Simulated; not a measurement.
# Y on Al(100): change of the work function, part 2 of 2

Wanted: Δφ(θ) for Y/Al(100), starting from the hollow site.

Plane-wave DFT, PBE, built-in PAW.

So far, work function, upper face (eV): step 2 (the clean slab) 4.29; step 3 (37 atoms, coverage 0.111 ML, cell 3x3) 2.70.

### Step 4. The covered slab, k-mesh 6×6×1, coverage 0.25 ML (continued)

Electrostatic potential energy in the ca plane at fractional y = 0.250, with atoms of Al and Y within 0.2 Å of it. With pseudopotentials it is smooth inside the atoms' cores, unlike the true potential.

Ten even steps from '0' (-21 eV) to '9' (4 eV), each cell a mean:
```
87767888888887778988899998889999999999999999
74223788888742237899999999999999999999999999
41331489998513314899999999999999999999999999
31552379998415623799999999999999999999999999
51331489998513314899999999999999999999999999
74224788888742237899999999999999999999999999
87667888888887678988899998889999999999999999
98778888888988788988899876678899999999999999
86446888888875457888888631246889999999999999
62112589998731215899986200004789999999999999
41451379998514522799985000002688999999999999
41451379998514522799985000002688999999999999
62112589998731115899986100004789999999999999
86446888888875457888888631246889999999999999
98878888888988888988899876678899999999999999
```
Columns run along c (16.0 Å, from fractional 0.31 to 0.91 of the cell; values clipped at the 3rd and 97th percentile), rows up along a (5.7 Å). Atoms in or near the plane, at fractional coordinates: Al at (0.34, 0.25), Al at (0.49, 0.25), Al at (0.34, 0.75), Al at (0.49, 0.75), Y at (0.65, 0.25).

The relaxation took 5 steps and lowered the energy by 0.28 eV; the largest force on the free atoms ends at 0.010 eV/Å.

By hand: a sheet of dipoles makes a step −p/(ε₀A) in the electron's potential. With e/ε₀ = 180.95 V·Å, p = 0.3156 e·Å and A = 32.80 Å², that is −180.95 × (0.3156) / 32.80 = -1.741 eV, and the two vacuum levels of the run differ by -1.741 eV.

The covered face has 2.57 eV, -1.72 eV against the clean one; the bare back face has moved by +0.01 eV, a measure of how thin the slab is.

### Step 5. Adsorbate added, k-mesh 6×6×1, coverage 0.5 ML

System of this step: YAl8 (Y/Al(100)). The cell holds 18 atoms: 16 Al and 2 Y. Cell: a = 5.728 Å, b = 5.728 Å, c = 26.568 Å, α = 90.0°, β = 90.0°, γ = 90.0°. Vacuum lies along c.

input.yaml reads:

```yaml
crystal:
  lattice:
    - [5.7275649276, 0.0, 0.0]
    - [0.0, 5.7275649276, 0.0]
    - [0.0, 0.0, 26.5679268843]
  atoms:
    - { symbol: Al, position: [0.25, 0.25, 0.3387543198] }
    - { symbol: Al, position: [0.0, 0.0, 0.4149740417] }
    - { symbol: Al, position: [0.25, 0.25, 0.4906040429] }
    - { symbol: Al, position: [0.0, 0.0, 0.5678233875] }
    - { symbol: Al, position: [0.25, 0.75, 0.3387543198] }
    - { symbol: Al, position: [0.0, 0.5, 0.4149740417] }
    - { symbol: Al, position: [0.25, 0.75, 0.4906040429] }
    - { symbol: Al, position: [0.0, 0.5, 0.5678233875] }
    - { symbol: Al, position: [0.75, 0.25, 0.3387543198] }
    - { symbol: Al, position: [0.5, 0.0, 0.4149740417] }
    - { symbol: Al, position: [0.75, 0.25, 0.4906040429] }
    - { symbol: Al, position: [0.5, 0.0, 0.5678233875] }
    - { symbol: Al, position: [0.75, 0.75, 0.3387543198] }
    - { symbol: Al, position: [0.5, 0.5, 0.4149740417] }
    - { symbol: Al, position: [0.75, 0.75, 0.4906040429] }
    - { symbol: Al, position: [0.5, 0.5, 0.5678233875] }
    - { symbol: "Y", position: [0.25, 0.25, 0.6612456802] }
    - { symbol: "Y", position: [0.75, 0.75, 0.6612456802] }
kpoints:
  mp_grid: { grid: [6, 6, 1] }
hamiltonian:
  xc: pbe
scf:
  occupations: { method: fermi_dirac, width: 0.1 }
  convergence: { dr2_threshold: 1.0e-08 }
efield:
  axis: 3
  dipole_correction: true
  ramp_position: 0.97
  ramp_width: 0.06
relax:
  f_tol: 0.02
  max_steps: 60
  constraints: [{ sites: [0, 1, 4, 5, 8, 9, 12, 13] }]
output:
  dos: { projected: true, e_range: [-8, 4] }
  write_potential: true
  write_density: true
  volumetric_format: npy
  elf: true
```

Started as:

```console
$ dft run input.yaml --threads 2 --pin off --max-ram 4096MiB --backend cpu --events-out ev --progress --plain --runs-dir out
```

Elapsed: 88 s, on 2 threads of Intel Xeon Platinum 8259CL at 2.50GHz (Skylake/Cascade Lake), shared host; peak memory 1.2 GiB.

Step by step:

| step | energy less that of the first step (eV) | largest force component (eV/Å) |
| --- | --- | --- |
| 1 | 0.0000 | 0.6961 |
| 2 | -0.1343 | 0.0747 |
| 3 | -0.1370 | 0.0146 |

The run keeps the 16 symmetry operations that it works with, so distortions that break them were not tested.

The atoms that moved most (Å):

| atom | dx | dy | dz | length |
| --- | --- | --- | --- | --- |
| Y18 | 0.000 | 0.000 | -0.162 | 0.162 |
| Y17 | 0.000 | 0.000 | -0.162 | 0.162 |
| Al3 | 0.000 | 0.000 | 0.029 | 0.029 |
| Al15 | 0.000 | 0.000 | 0.029 | 0.029 |
| Al11 | 0.000 | 0.000 | 0.028 | 0.028 |
| Al7 | 0.000 | 0.000 | 0.028 | 0.028 |
| Al12 | 0.000 | 0.000 | 0.020 | 0.020 |
| Al16 | 0.000 | 0.000 | 0.020 | 0.020 |

The relaxed structure:

```
Al Y
1.0
     5.72756    0.00000    0.00000
     0.00000    5.72756    0.00000
     0.00000    0.00000   26.56793
Al Y
16 2
Direct
  0.25000 0.25000 0.33875
  0.00000 0.00000 0.41497
  0.25000 0.25000 0.49170
  0.00000 0.00000 0.56858
  0.25000 0.75000 0.33875
  0.00000 0.50000 0.41497
  0.25000 0.75000 0.49165
  0.00000 0.50000 0.56858
  0.75000 0.25000 0.33875
  0.50000 0.00000 0.41497
  0.75000 0.25000 0.49165
  0.50000 0.00000 0.56858
  0.75000 0.75000 0.33875
  0.50000 0.50000 0.41497
  0.75000 0.75000 0.49170
  0.50000 0.50000 0.56858
  0.25000 0.25000 0.65515
  0.75000 0.75000 0.65515
```

The relaxation took 3 steps and lowered the energy by 0.14 eV; the largest force on the free atoms ends at 0.015 eV/Å.

The covered face has 3.31 eV, -0.99 eV against the clean one; the bare back face has moved by +0.05 eV, a measure of how thin the slab is.

### Step 6. Work function against coverage

This step: plane-wave DFT, PBE, built-in PAW; work function against coverage.

The runs are now put side by side.

Numbers from this step:

```
work function of the clean face     : 4.293 eV
largest change of the work function : -1.724 eV
```

Work function of the covered face against coverage:

| coverage (adsorbates/nm²) | work function of the covered face (eV) |
| --- | --- |
| 0.00 | 4.29 |
| 1.35 | 2.70 |
| 3.05 | 2.57 |
| 6.10 | 3.31 |

The dipole per adsorbate comes from the change of the cell's dipole. Coverage, by row:

| coverage (1/nm²) | coverage (ML) | work function (eV) | change (eV) | dipole per adsorbate, positive end outwards (debye) | mean height of the added atoms over the highest substrate atom (Å) |
| --- | --- | --- | --- | --- | --- |
| 1.355 | 0.1111 | 2.7 | -1.593 | 3.145 | 1.989 |
| 3.048 | 0.25 | 2.569 | -1.724 | 1.508 | 2.126 |
| 6.097 | 0.5 | 3.307 | -0.9863 | 0.45 | 2.3 |

### Step 7. What came out

- work function of the clean face: 4.29 eV
- work function at 0.11 ML: 2.70 eV
- work function at 0.25 ML: 2.57 eV
- work function at 0.5 ML: 3.31 eV
- dipole per adsorbate at 0.11 ML, positive end outwards: 3.15 D

In words: Y lowers the work function of Al(100) at the lowest coverage, by 1.59 eV: the adsorbate layer has its positive end outwards. The dipole per adsorbate falls from 3.15 to 0.45 D as the layer fills. Neighbouring dipoles depolarise each other, and heights and bonding change with coverage too. The work function passes a minimum near 0.25 ML among the coverages run and rises again. The slab has 4 layers, at the tabulated experimental lattice constant, one starting site was run, and quantum-size effects of a slab this thin can reach one or two tenths of an eV. The main runs have no spin polarisation; a magnetic state could lie lower and would change these results.

[Logs are printed without paths, hosts, clocks, repeated set-up lines and the standing remarks that a program may print on its own settings, such as how far it seeks lower states.]

[Hosts, paths, dates, database ids (printed as entryN), source tags and the programs' standing remarks are cut or masked in the printed files.]

[Maps of the electrostatic potential energy from the program leave out the sawtooth potential of an applied field or a dipole correction, so their vacuum need not be flat; planar profiles and work functions include it.]
